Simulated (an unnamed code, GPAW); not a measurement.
## Mg/Ti(0001): simulated STM images

Aim: Tersoff-Hamann images of Mg/Ti(0001) at several biases.

Main program and level: GPAW 26.7.0 and the unnamed code; unnamed-code plane waves; slab in vacuum with a dipole correction, relaxation; PAW set soft_1, in the first sound run; inputs show where later runs differ.

### 1. The starting structure

The cell holds 17 atoms: 16 Ti and 1 Mg. Its edges and angles: a = 5.900 Å, b = 5.900 Å, c = 27.822 Å, α = 90.0°, β = 90.0°, γ = 60.0°. Vacuum lies along c.

### 2. Relaxation

The atoms are relaxed first, since the surface dipole, and with it the work function, follows the positions of the outer layers. The lowest 8 atoms are held at bulk positions and keep their forces.

Input file input.yaml:

```yaml
crystal:
  lattice:
    - [5.9, 0.0, 0.0]
    - [2.95, 5.1095498823, 0.0]
    - [0.0, 0.0, 27.8220986065]
  atoms:
    - { symbol: Ti, position: [0.3333333334, 0.3333333334, 0.3234838654] }
    - { symbol: Ti, position: [0.0, 0.0, 0.4076723385] }
    - { symbol: Ti, position: [0.3333333334, 0.3333333334, 0.4918608116] }
    - { symbol: Ti, position: [0.0, 0.0, 0.5760492847] }
    - { symbol: Ti, position: [0.3333333334, 0.8333333333, 0.3234838654] }
    - { symbol: Ti, position: [0.0, 0.5, 0.4076723385] }
    - { symbol: Ti, position: [0.3333333334, 0.8333333333, 0.4918608116] }
    - { symbol: Ti, position: [0.0, 0.5, 0.5760492847] }
    - { symbol: Ti, position: [0.8333333334, 0.3333333334, 0.3234838654] }
    - { symbol: Ti, position: [0.5, 0.0, 0.4076723385] }
    - { symbol: Ti, position: [0.8333333334, 0.3333333334, 0.4918608116] }
    - { symbol: Ti, position: [0.5, 0.0, 0.5760492847] }
    - { symbol: Ti, position: [0.8333333334, 0.8333333333, 0.3234838654] }
    - { symbol: Ti, position: [0.5, 0.5, 0.4076723385] }
    - { symbol: Ti, position: [0.8333333334, 0.8333333333, 0.4918608116] }
    - { symbol: Ti, position: [0.5, 0.5, 0.5760492847] }
    - { symbol: Mg, position: [0.25, 0.0, 0.6765161346] }
kpoints:
  mp_grid: { grid: [6, 6, 1] }
hamiltonian:
  xc: pbe
  pseudopotentials: { kind: paw, paw: { folder: soft_1 } }
scf:
  occupations: { method: fermi_dirac, width: 0.1 }
efield:
  axis: 3
  dipole_correction: true
  ramp_width: 0.05
relax:
  f_tol: 0.02
  max_steps: 60
  constraints: [{ sites: [0, 1, 4, 5, 8, 9, 12, 13] }]
output:
  write_potential: true
  write_density: true
  volumetric_format: npy
```

Run with:

```sh
dft run input.yaml --threads 4 --pin off --max-ram 8192MiB --backend cpu --events-out ev --progress --plain --runs-dir out
```

Numbers of over 12 decimals in the logs are rounded to 6 here.

Log:

```text
Engine: dft, aarch64-unknown-linux-gnu
Pseudopotentials: kind: paw
Pseudopotential: Ti, paw, valence charge 12, recommended cutoff 420 eV (normal), soft_1/Ti.paw
Pseudopotential: Mg, paw, valence charge 10, recommended cutoff 420 eV (normal), soft_1/Mg.paw
Functional definition: PBE
  parameter kappa = 0.804
  parameter beta = 0.066725
  exchange = pbe_x(kappa = kappa, mu = beta*pi^2/3)
  correlation = pbe_c(beta = beta)
Crystal: 17 atoms, lattice volume = 838.735 Å³
Basis set: ecut = 420 eV, 16293 PW (Γ), exchange–correlation on 80×80×384 points (8 copies of the dense FFT grid, shifted against one another)
Bands: 122, of which v1, the nominal top of the filled ones, is band 101 counted from 1 (100 counted from 0)
Symmetry: 2 space group operations
Space group: Cm (ITA 8), of the structure as read, at distance tolerance 9.4e-5 Å
k-points: 13 of 36 (time reversal used)
Non-local potential: Ti, projectors of the file, l = 0: 3, l = 1: 2, l = 2: 3, l = 3: 1
Non-local potential: Mg, projectors of the file, l = 0: 3, l = 1: 2, l = 2: 1
PAW form: soft (Blöchl's): semilocal exchange-correlation on the pseudo side does not see the compensation charge
PAW one-centre angular grid: Ti, 590 points (default); XC on 64 Gauss nodes
PAW one-centre angular grid: Mg, 110 points (default); XC on 64 Gauss nodes
Initial density: superposition of atomic densities (neutral atoms: chi_scale 0, normalization atom)
Initial wavefunctions: pseudopotential atomic-orbital guess
Functional: x = pbe(κ = 0.804, μ = 0.219515), c = pbe(β = 0.066725)
SCF iter   1: F=—  HF=-41927.401766 eV  |F-HF|=—  |Δ(HF+E_count)|=         —  Δρ=5.30e-2  dr2=3.59e2  ethr=3.10e-3  p=-0.000 e·Å  D=-3.10e-7 V/Å  ΔV_dip=0.00 eV  dr2_dipole=4.21e0  V_vac-E_F(+/−)=7.78/7.78 eV  ⟨swp⟩=9.0  Hψ=7629  notcnv=0
efield: sawtooth ramp at fractional position 0.9750 (placed from the atoms, in the widest stretch of the axis that holds none; the zero of the levels goes with the place), width 0.0500; the density the first Hamiltonian is built on has a dipole p = -0.000 e·Å; the dipole correction subtracts the counter field D = -3.10e-7 V/Å, which shifts the + side's vacuum level by +0.00 eV against the − side's; the planar-averaged density in the ramp window peaks in size at 7.1e-7 e/Å³
preconditioner: auto → LDOS  [metal: Δε(μ)=0.004 eV  Ē_g=2.597 eV  σ=0.100 eV  W_gap=0.01  n_scr=126 (ndim 8)  ℏωp=10.4 eV  f_vac=0.543  D(μ)=27.31/eV (n_scr^D=200)  β→1.0]
SCF iter   2: F=—  HF=-41922.125081 eV  |F-HF|=—  |Δ(HF+E_count)|=    5.28e0  Δρ=3.64e-2  dr2=4.12e2  ethr=3.10e-3  p=0.654 e·Å  D=1.41e-1 V/Å  ΔV_dip=-3.92 eV  dr2_dipole=9.63e1  V_vac-E_F(+/−)=-1.15/2.78 eV  ⟨swp⟩=21.1  Hψ=20680  notcnv=0
SCF iter   3: F=—  HF=-41911.065180 eV  |F-HF|=—  |Δ(HF+E_count)|=    1.11e1  Δρ=1.15e-2  dr2=5.57e0  ethr=3.10e-3  p=0.357 e·Å  D=7.69e-2 V/Å  ΔV_dip=-2.14 eV  dr2_dipole=1.48e0  V_vac-E_F(+/−)=2.61/4.73 eV  ⟨swp⟩=15.8  Hψ=7286  notcnv=0
SCF iter   4: F=—  HF=-41911.154767 eV  |F-HF|=—  |Δ(HF+E_count)|=   8.96e-2  Δρ=4.49e-3  dr2=1.31e0  ethr=2.76e-3  p=0.164 e·Å  D=3.54e-2 V/Å  ΔV_dip=-0.99 eV  dr2_dipole=4.46e-1  V_vac-E_F(+/−)=3.88/4.87 eV  ⟨swp⟩=5.5  Hψ=3253  notcnv=0
SCF iter   5: F=—  HF=-41911.161321 eV  |F-HF|=—  |Δ(HF+E_count)|=   6.55e-3  Δρ=2.12e-3  dr2=3.92e-1  ethr=6.48e-4  p=-0.046 e·Å  D=-9.91e-3 V/Å  ΔV_dip=0.28 eV  dr2_dipole=3.88e-1  V_vac-E_F(+/−)=4.89/4.63 eV  ⟨swp⟩=4.2  Hψ=2544  notcnv=0
SCF iter   6: F=—  HF=-41911.179878 eV  |F-HF|=—  |Δ(HF+E_count)|=   1.86e-2  Δρ=8.50e-4  dr2=2.09e-1  ethr=1.94e-4  p=-0.115 e·Å  D=-2.48e-2 V/Å  ΔV_dip=0.69 eV  dr2_dipole=2.39e-1  V_vac-E_F(+/−)=5.21/4.54 eV  ⟨swp⟩=2.0  Hψ=1933  notcnv=0
SCF iter   7: F=—  HF=-41911.169119 eV  |F-HF|=—  |Δ(HF+E_count)|=   1.08e-2  Δρ=6.45e-4  dr2=1.41e-1  ethr=1.03e-4  p=-0.078 e·Å  D=-1.69e-2 V/Å  ΔV_dip=0.47 eV  dr2_dipole=1.48e-1  V_vac-E_F(+/−)=4.95/4.50 eV  ⟨swp⟩=2.0  Hψ=1688  notcnv=0
SCF iter   8: F=—  HF=-41911.141861 eV  |F-HF|=—  |Δ(HF+E_count)|=   2.73e-2  Δρ=4.09e-4  dr2=4.72e-2  ethr=6.97e-5  p=0.029 e·Å  D=6.28e-3 V/Å  ΔV_dip=-0.17 eV  dr2_dipole=6.05e-2  V_vac-E_F(+/−)=4.25/4.44 eV  ⟨swp⟩=2.1  Hψ=1956  notcnv=0
SCF iter   9: F=—  HF=-41911.128760 eV  |F-HF|=—  |Δ(HF+E_count)|=   1.31e-2  Δρ=3.25e-4  dr2=5.80e-3  ethr=2.34e-5  p=0.198 e·Å  D=4.27e-2 V/Å  ΔV_dip=-1.19 eV  dr2_dipole=3.40e-5  V_vac-E_F(+/−)=3.19/4.38 eV  ⟨swp⟩=4.2  Hψ=2616  notcnv=0
SCF iter  10: F=—  HF=-41911.136253 eV  |F-HF|=—  |Δ(HF+E_count)|=   7.49e-3  Δρ=3.82e-4  dr2=3.34e-2  ethr=2.87e-6  p=0.337 e·Å  D=7.26e-2 V/Å  ΔV_dip=-2.02 eV  dr2_dipole=3.62e-2  V_vac-E_F(+/−)=2.35/4.37 eV  ⟨swp⟩=5.2  Hψ=4310  notcnv=0
SCF iter  11: F=—  HF=-41911.129522 eV  |F-HF|=—  |Δ(HF+E_count)|=   6.73e-3  Δρ=9.77e-5  dr2=1.34e-4  ethr=2.87e-6  p=0.230 e·Å  D=4.96e-2 V/Å  ΔV_dip=-1.38 eV  dr2_dipole=3.26e-5  V_vac-E_F(+/−)=3.02/4.40 eV  ⟨swp⟩=3.8  Hψ=2662  notcnv=0
SCF iter  12: F=—  HF=-41911.129584 eV  |F-HF|=—  |Δ(HF+E_count)|=   6.19e-5  Δρ=2.93e-5  dr2=1.44e-5  ethr=6.64e-8  p=0.226 e·Å  D=4.87e-2 V/Å  ΔV_dip=-1.35 eV  dr2_dipole=6.89e-6  V_vac-E_F(+/−)=3.05/4.40 eV  ⟨swp⟩=8.2  Hψ=4516  notcnv=0
SCF iter  13: F=-41911.129591 eV  HF=-41911.129592 eV  |F-HF|=1.15e-6  |Δ(HF+E_count)|=   8.27e-6  Δρ=1.20e-5  dr2=2.63e-6  ethr=4.95e-9  p=0.225 e·Å  D=4.86e-2 V/Å  ΔV_dip=-1.35 eV  dr2_dipole=1.01e-6  V_vac-E_F(+/−)=3.05/4.40 eV  ⟨swp⟩=30.0  Hψ=28223  notcnv=0
SCF 1 converged in 13 iterations: F = -41911.129591 eV  dr2 = 2.63e-6
  Residual-converged pass: ⟨swp⟩=1.8  Hψ=1959  notcnv=0  max |occ|·‖R‖ = 7.1e-9 eV (tolerance 1.0e-8 eV)  dr2=2.63e-6  dr2_onsite=9.92e-8  max |Δocc| = 1.0e-10
  greatest PAW one-centre occupation: 1.000 electrons in one spin orbital (limit 2), on the Mg atom at site 16 (counted from 0), in its partial waves of l = 0
relax step   1: F+E_penalty+E_count = -41911.12959081 eV  Δ(F+E_penalty+E_count) = +0.000e0 eV  max|allowed force component| = 9.252e-1 eV/Å  Δτ_max = 0.0000 Å  (13 SCF iters, dr2 threshold 1.00e-5 eV, accepted)
Initial density: handed on by an earlier stage of this run
Initial wavefunctions: those handed on with the density
SCF iter   1: F=—  HF=-41911.583112 eV  |F-HF|=—  |Δ(HF+E_count)|=         —  Δρ=8.23e-3  dr2=6.40e0  ethr=3.10e-3  p=0.225 e·Å  D=4.86e-2 V/Å  ΔV_dip=-1.35 eV  dr2_dipole=1.07e0  V_vac-E_F(+/−)=3.06/4.41 eV  ⟨swp⟩=4.3  Hψ=3546  notcnv=0
[...]
relax step   5: F+E_penalty+E_count = -41911.58805094 eV  Δ(F+E_penalty+E_count) = -1.577e-2 eV  max|allowed force component| = 7.562e-2 eV/Å  Δτ_max = 0.2000 Å  (7 SCF iters, dr2 threshold 1.22e-6 eV, accepted)
[...]
relax step   6: F+E_penalty+E_count = -41911.59823307 eV  Δ(F+E_penalty+E_count) = -1.018e-2 eV  max|allowed force component| = 5.283e-2 eV/Å  Δτ_max = 0.2000 Å  (8 SCF iters, dr2 threshold 5.99e-7 eV, accepted)
[...]
relax step   7: F+E_penalty+E_count = -41911.60376966 eV  Δ(F+E_penalty+E_count) = -5.537e-3 eV  max|allowed force component| = 2.603e-2 eV/Å  Δτ_max = 0.2000 Å  (7 SCF iters, dr2 threshold 1.36e-6 eV, accepted)
[...]
relax step   8: F+E_penalty+E_count = -41911.60494602 eV  Δ(F+E_penalty+E_count) = -1.176e-3 eV  max|allowed force component| = 3.343e-2 eV/Å  Δτ_max = 0.1427 Å  (7 SCF iters, accepted)
SCF iter   1: F=—  HF=-41911.604764 eV  |F-HF|=—  |Δ(HF+E_count)|=         —  Δρ=3.99e-4  dr2=6.79e-3  ethr=6.87e-6  p=0.228 e·Å  D=4.93e-2 V/Å  ΔV_dip=-1.37 eV  dr2_dipole=5.35e-4  V_vac-E_F(+/−)=3.04/4.41 eV  ⟨swp⟩=3.8  Hψ=3519  notcnv=0
efield: sawtooth ramp at fractional position 0.9750 (handed on by an earlier solve), width 0.0500; the density the first Hamiltonian is built on has a dipole p = 0.228 e·Å; the dipole correction subtracts the counter field D = 4.93e-2 V/Å, which shifts the + side's vacuum level by -1.37 eV against the − side's; the planar-averaged density in the ramp window peaks in size at 1.6e-6 e/Å³
preconditioner: auto → LDOS  [metal: Δε(μ)=0.012 eV  Ē_g=2.161 eV  σ=0.100 eV  W_gap=0.03  n_scr=126 (ndim 8)  ℏωp=10.4 eV  f_vac=0.563  D(μ)=30.13/eV (n_scr^D=244)  β→1.0]
SCF iter   2: F=—  HF=-41911.604596 eV  |F-HF|=—  |Δ(HF+E_count)|=   1.67e-4  Δρ=1.57e-4  dr2=3.85e-4  ethr=3.36e-6  p=0.229 e·Å  D=4.93e-2 V/Å  ΔV_dip=-1.37 eV  dr2_dipole=6.09e-5  V_vac-E_F(+/−)=3.04/4.41 eV  ⟨swp⟩=1.5  Hψ=1840  notcnv=0
SCF iter   3: F=—  HF=-41911.604596 eV  |F-HF|=—  |Δ(HF+E_count)|=   2.05e-7  Δρ=7.15e-5  dr2=9.41e-5  ethr=1.91e-7  p=0.228 e·Å  D=4.92e-2 V/Å  ΔV_dip=-1.37 eV  dr2_dipole=1.01e-5  V_vac-E_F(+/−)=3.04/4.41 eV  ⟨swp⟩=2.0  Hψ=2852  notcnv=0
SCF iter   4: F=—  HF=-41911.605175 eV  |F-HF|=—  |Δ(HF+E_count)|=   5.79e-4  Δρ=1.82e-5  dr2=4.44e-6  ethr=4.66e-8  p=0.228 e·Å  D=4.92e-2 V/Å  ΔV_dip=-1.37 eV  dr2_dipole=3.09e-7  V_vac-E_F(+/−)=3.04/4.41 eV  ⟨swp⟩=2.5  Hψ=2155  notcnv=0
SCF iter   5: F=—  HF=-41911.605178 eV  |F-HF|=—  |Δ(HF+E_count)|=   2.80e-6  Δρ=9.92e-6  dr2=1.40e-6  ethr=2.20e-9  p=0.228 e·Å  D=4.92e-2 V/Å  ΔV_dip=-1.37 eV  dr2_dipole=3.38e-8  V_vac-E_F(+/−)=3.04/4.41 eV  ⟨swp⟩=2.9  Hψ=2998  notcnv=0
SCF iter   6: F=—  HF=-41911.605178 eV  |F-HF|=—  |Δ(HF+E_count)|=   1.10e-7  Δρ=2.20e-6  dr2=2.17e-7  ethr=6.95e-10  p=0.228 e·Å  D=4.92e-2 V/Å  ΔV_dip=-1.37 eV  dr2_dipole=7.02e-8  V_vac-E_F(+/−)=3.04/4.41 eV  ⟨swp⟩=2.2  Hψ=2546  notcnv=0
SCF iter   7: F=-41911.605178 eV  HF=-41911.605178 eV  |F-HF|=8.29e-10  |Δ(HF+E_count)|=   6.40e-8  Δρ=1.07e-6  dr2=1.61e-8  ethr=4.95e-11  p=0.228 e·Å  D=4.92e-2 V/Å  ΔV_dip=-1.37 eV  dr2_dipole=5.29e-12  V_vac-E_F(+/−)=3.04/4.41 eV  ⟨swp⟩=11.6  Hψ=12257  notcnv=0
SCF 9 converged in 7 iterations: F = -41911.605178 eV  dr2 = 1.61e-8
relax step   9: F+E_penalty+E_count = -41911.60517794 eV  Δ(F+E_penalty+E_count) = -2.319e-4 eV  max|allowed force component| = 6.445e-3 eV/Å  Δτ_max = 0.0277 Å  (7 SCF iters, accepted)
NSCF: frozen V_eff on 13 k-points
the band table was solved once a step of the walk had ended and its energy, with any forces and stress, was formed, with the checks that follow a solve (6858 applications of the Hamiltonian). They found nothing against the state; the energy, forces and stress were not computed again (output.eigenvalues in the input reference)
SCF converged after 7 iterations
Free energy (F): -41911.605178 eV
Harris-Foulkes:  -41911.605178 eV  (|F-HF|=8.29e-10)
Internal energy: -41910.624176 eV  (E = F + TS)
E sigma→0 (E₀):  -41911.114677 eV
Entropy (-TS):   -0.981002 eV (-57.706 meV/atom)
Fermi energy:    2.272799 eV
Dipole field:    D = 0.049208 V/Å  (p = 0.228086 e·Å, saw-weighted, corrected)
Work function:   Φ+ = 3.0426 eV   Φ− = 4.4116 eV
Levels:          The Fermi level and band energies are counted from a zero that moves with the ramp; work functions are not
--- Per-component energies (eV) ---
  E_band       = -5040.379552
  E_kinetic    = 4552.300907
  E_local      = -253983.096222  (includes V_loc(G=0)·N_el)
  E_nonlocal   = 1166.254843
  E_hartree    = 124192.809534
  E_xc         = -1872.571401
  E_vxc        = -2344.534158  (∫ρ·V_xc dr)
  E_paw        = -16976.761960  (= ΣΔE_a)
  E_vpaw       = -2828.103824  (= ΣTr[D̂ρ^β])
  E_aug_tail   = -0.001433  (compensation charges beyond the density's cutoff)
  E_efield     = 0.005612  (sawtooth field / dipole correction)
  E_vefield    = 11.177940  (∫n·V_field dr)
  E_ewald      = 101010.435944
  E_smearing   = -0.981002  (= −TS)
  E_closure    = -0.000000  (closes the sum)
  Σ components = -41911.605178   (vs F -41911.605178, Δ=0.00e0)
--- Forces (eV/Å), atoms counted from 1 ---
  atom   1  Ti     0.01453258    -0.00928247     0.57682571
  atom   2  Ti    -0.05171441     0.03023680    -0.62050893
  atom   3  Ti     0.00066959    -0.00497684    -0.00305818
  atom   4  Ti     0.00109623     0.00102723     0.00055118
  atom   5  Ti     0.00000000     0.00057242     0.54720982
  atom   6  Ti     0.00000000    -0.00328745    -0.43279729
  atom   7  Ti     0.00000000     0.00221241     0.00612720
  atom   8  Ti     0.00000000     0.00082371     0.00644494
  atom   9  Ti    -0.01453258    -0.00928247     0.57682571
  atom  10  Ti     0.05171441     0.03023680    -0.62050893
  atom  11  Ti    -0.00066959    -0.00497684    -0.00305818
  atom  12  Ti    -0.00109623     0.00102723     0.00055118
  atom  13  Ti     0.00000000     0.01744962     0.57591927
  atom  14  Ti     0.00000000    -0.05984387    -0.61669695
  atom  15  Ti     0.00000000     0.00626336     0.00382242
  atom  16  Ti     0.00000000     0.00082948    -0.00174670
  atom  17  Mg     0.00000000     0.00099695     0.00412566
  max |Σ_I F_I| component: 2.79e-5 eV/Å
--- Band table (eV; the first three rows and the last of 13) ---
  k-point 0: bands = [... 97 lower, 2.2907, 2.6145, 2.6371, 2.6379, 2.6582, 2.7212, 2.9412, 2.9417, ... 17 higher]
  k-point 1: bands = [... 97 lower, 2.2695, 2.4128, 2.5062, 2.5238, 2.5455, 2.6225, 2.7853, 2.8167, ... 17 higher]
  k-point 2: bands = [... 97 lower, 2.0943, 2.1134, 2.2725, 2.2847, 2.3280, 2.3519, 2.4771, 2.5174, ... 17 higher]
  k-point 12: bands = [... 97 lower, 1.8938, 1.9472, 2.0508, 2.1126, 2.1503, 2.2083, 2.2840, 2.3438, ... 17 higher]
--- Relaxed structure (9 steps of the walk, 9 accepted, 0 SCFs on fresh bases) ---
  F+E_penalty+E_count = -41911.60517794 eV   max|allowed force component| = 6.445e-3 eV/Å
  atoms:
    - { symbol: Ti, position: [0.333333, 0.3333333334, 0.323484] }
    - { symbol: Ti, position: [-1.6326809188325034e-17, 0.0, 0.4076723385] }
    - { symbol: Ti, position: [0.325616, 0.337205, 0.494179] }
    - { symbol: Ti, position: [0.00329622, -0.00211384, 0.571108] }
    - { symbol: Ti, position: [0.333333, 0.8333333333, 0.323484] }
    - { symbol: Ti, position: [0.0, 0.5, 0.4076723385] }
    - { symbol: Ti, position: [0.333497, 0.833006, 0.491288] }
    - { symbol: Ti, position: [0.000256041, 0.499488, 0.578399] }
    - { symbol: Ti, position: [0.8333333333, 0.3333333334, 0.323484] }
    - { symbol: Ti, position: [0.500000, 0.0, 0.4076723385] }
    - { symbol: Ti, position: [0.837179, 0.337205, 0.494179] }
    - { symbol: Ti, position: [0.498818, -0.00211384, 0.571108] }
    - { symbol: Ti, position: [0.833333, 0.8333333333, 0.323484] }
    - { symbol: Ti, position: [0.500000, 0.5, 0.4076723385] }
    - { symbol: Ti, position: [0.837548, 0.824904, 0.494066] }
    - { symbol: Ti, position: [0.498490, 0.503020, 0.571265] }
    - { symbol: Mg, position: [0.332504, -0.165008, 0.656097] }
```

Run time: 5.6 min. Hardware: 4 threads of Arm Neoverse V2, shared host; peak memory 2.5 GiB.

Relaxation path:

```csv
step,energy less that of the first step (eV),largest force component (eV/Å)
1,0.0000,0.9252
2,-0.2653,0.7898
3,-0.3956,0.3333
4,-0.4427,0.1079
5,-0.4585,0.0756
6,-0.4686,0.0528
7,-0.4742,0.0260
8,-0.4754,0.0334
9,-0.4756,0.0064
```

The run keeps the 2 symmetry operations that it works with, so distortions that break them were not tested.

The atoms that moved most (Å):

```csv
atom,dx,dy,dz,length
Mg17,0.000,-0.843,-0.568,1.017
Ti12,-0.013,-0.011,-0.137,0.139
Ti4,0.013,-0.011,-0.137,0.139
Ti16,0.000,0.015,-0.133,0.134
Ti3,-0.034,0.020,0.064,0.076
Ti11,0.034,0.020,0.064,0.076
Ti15,0.000,-0.043,0.061,0.075
Ti8,0.000,-0.003,0.065,0.065
```

Final coordinates:

```
Ti Mg
1.0
     5.90000    0.00000    0.00000
     2.95000    5.10955    0.00000
     0.00000    0.00000   27.82210
Ti Mg
16 1
Direct
  0.33333 0.33333 0.32348
  0.00000 0.00000 0.40767
  0.32562 0.33720 0.49418
  0.00330 0.99789 0.57111
  0.33333 0.83333 0.32348
  0.00000 0.50000 0.40767
  0.33350 0.83301 0.49129
  0.00026 0.49949 0.57840
  0.83333 0.33333 0.32348
  0.50000 0.00000 0.40767
  0.83718 0.33720 0.49418
  0.49882 0.99789 0.57111
  0.83333 0.83333 0.32348
  0.50000 0.50000 0.40767
  0.83755 0.82490 0.49407
  0.49849 0.50302 0.57127
  0.33250 0.83499 0.65610
```

This step gave:

| Quantity | Value |
| --- | --- |
| free energy | -41911.6052 eV |
| smearing term TS | 0.9810 eV |
| symmetry operations | 2 |
| upper work function | 3.043 eV |
| lower work function | 4.412 eV |
| dipole along the normal | 0.2281 e·Å |
| dipole field | 0.04921 V/Å |
| vacuum level above | 5.315 eV |
| vacuum level below | 6.684 eV |

The electrostatic potential energy of an electron (with the applied field's), less the Fermi level, planar mean oscillates, so the rows of the table below give means over windows of 1 Å about each position, cut where the curve ends. Its maxima inside the range that stand out by 2 % of the span (Å: eV): 2.5: 4.41, 10.1: -0.179, 12.6: -0.198, 14.8: -1.21, 17.5: 1.55. Its minima: 9.0: -14.1, 11.3: -13.8, 13.8: -13.8, 15.9: -13.8, 18.3: -1.38.

Electrostatic potential energy of an electron (with the applied field's), less the Fermi level, planar mean against z; means over each step:

z (Å), electrostatic potential energy of an electron (with the applied field's), less the Fermi level, planar mean (eV) and a bar from the least value:
```
        0        4.0 #############################
        1        4.4 ##############################
        2        4.4 ##############################
        3        4.4 ##############################
        4        4.4 ##############################
        5        4.4 ##############################
        6        4.3 ##############################
        7        3.6 #############################
        8       -2.0 ###################
        9      -12.4 
       10       -2.8 #################
       11      -10.2 ####
       12       -6.4 ###########
       13       -5.5 ############
       14      -11.0 ###
       15       -3.9 ###############
       16      -12.2 
       17       -1.5 ###################
       18       -0.2 ######################
       19        1.3 #########################
       20        2.8 ###########################
       21        3.0 ############################
       22        3.0 ############################
       23        3.0 ############################
       24        3.0 ############################
       25        3.0 ############################
       26        3.0 ############################
       27        3.1 ############################
```

The valence density, planar mean oscillates, so the rows of the table below give means over windows of 2.32 Å about each position, cut where the curve ends. Its maxima inside the range that stand out by 2 % of the span (Å: e/Å³): 9.0: 1.53, 11.3: 1.52, 13.8: 1.52, 15.9: 1.50, 18.3: 0.454. Its minima: 10.1: 0.191, 12.5: 0.183, 14.8: 0.218, 17.5: 0.0718.

Table of valence density, planar mean by z; means over each step:

z (Å), valence density, planar mean (e/Å³) and a bar:
```
     3.48       0.00 
     5.80       0.00 
     8.12       0.51 ####################
    10.44       0.68 ###########################
    12.76       0.65 ##########################
    15.08       0.74 ##############################
    17.40       0.29 ############
    19.72       0.02 #
    22.04       0.00 
    24.36       0.00
```

The relaxation lowered the energy of the cell by 0.476 eV.

[end of part 1 of 3]

[Logs are printed without paths, hosts, clocks, repeated set-up lines and the standing remarks that a program may print on its own settings, such as how far it seeks lower states.]

[Hosts, paths, dates, database ids (printed as entryN), source tags and the programs' standing remarks are cut or masked in the printed files.]
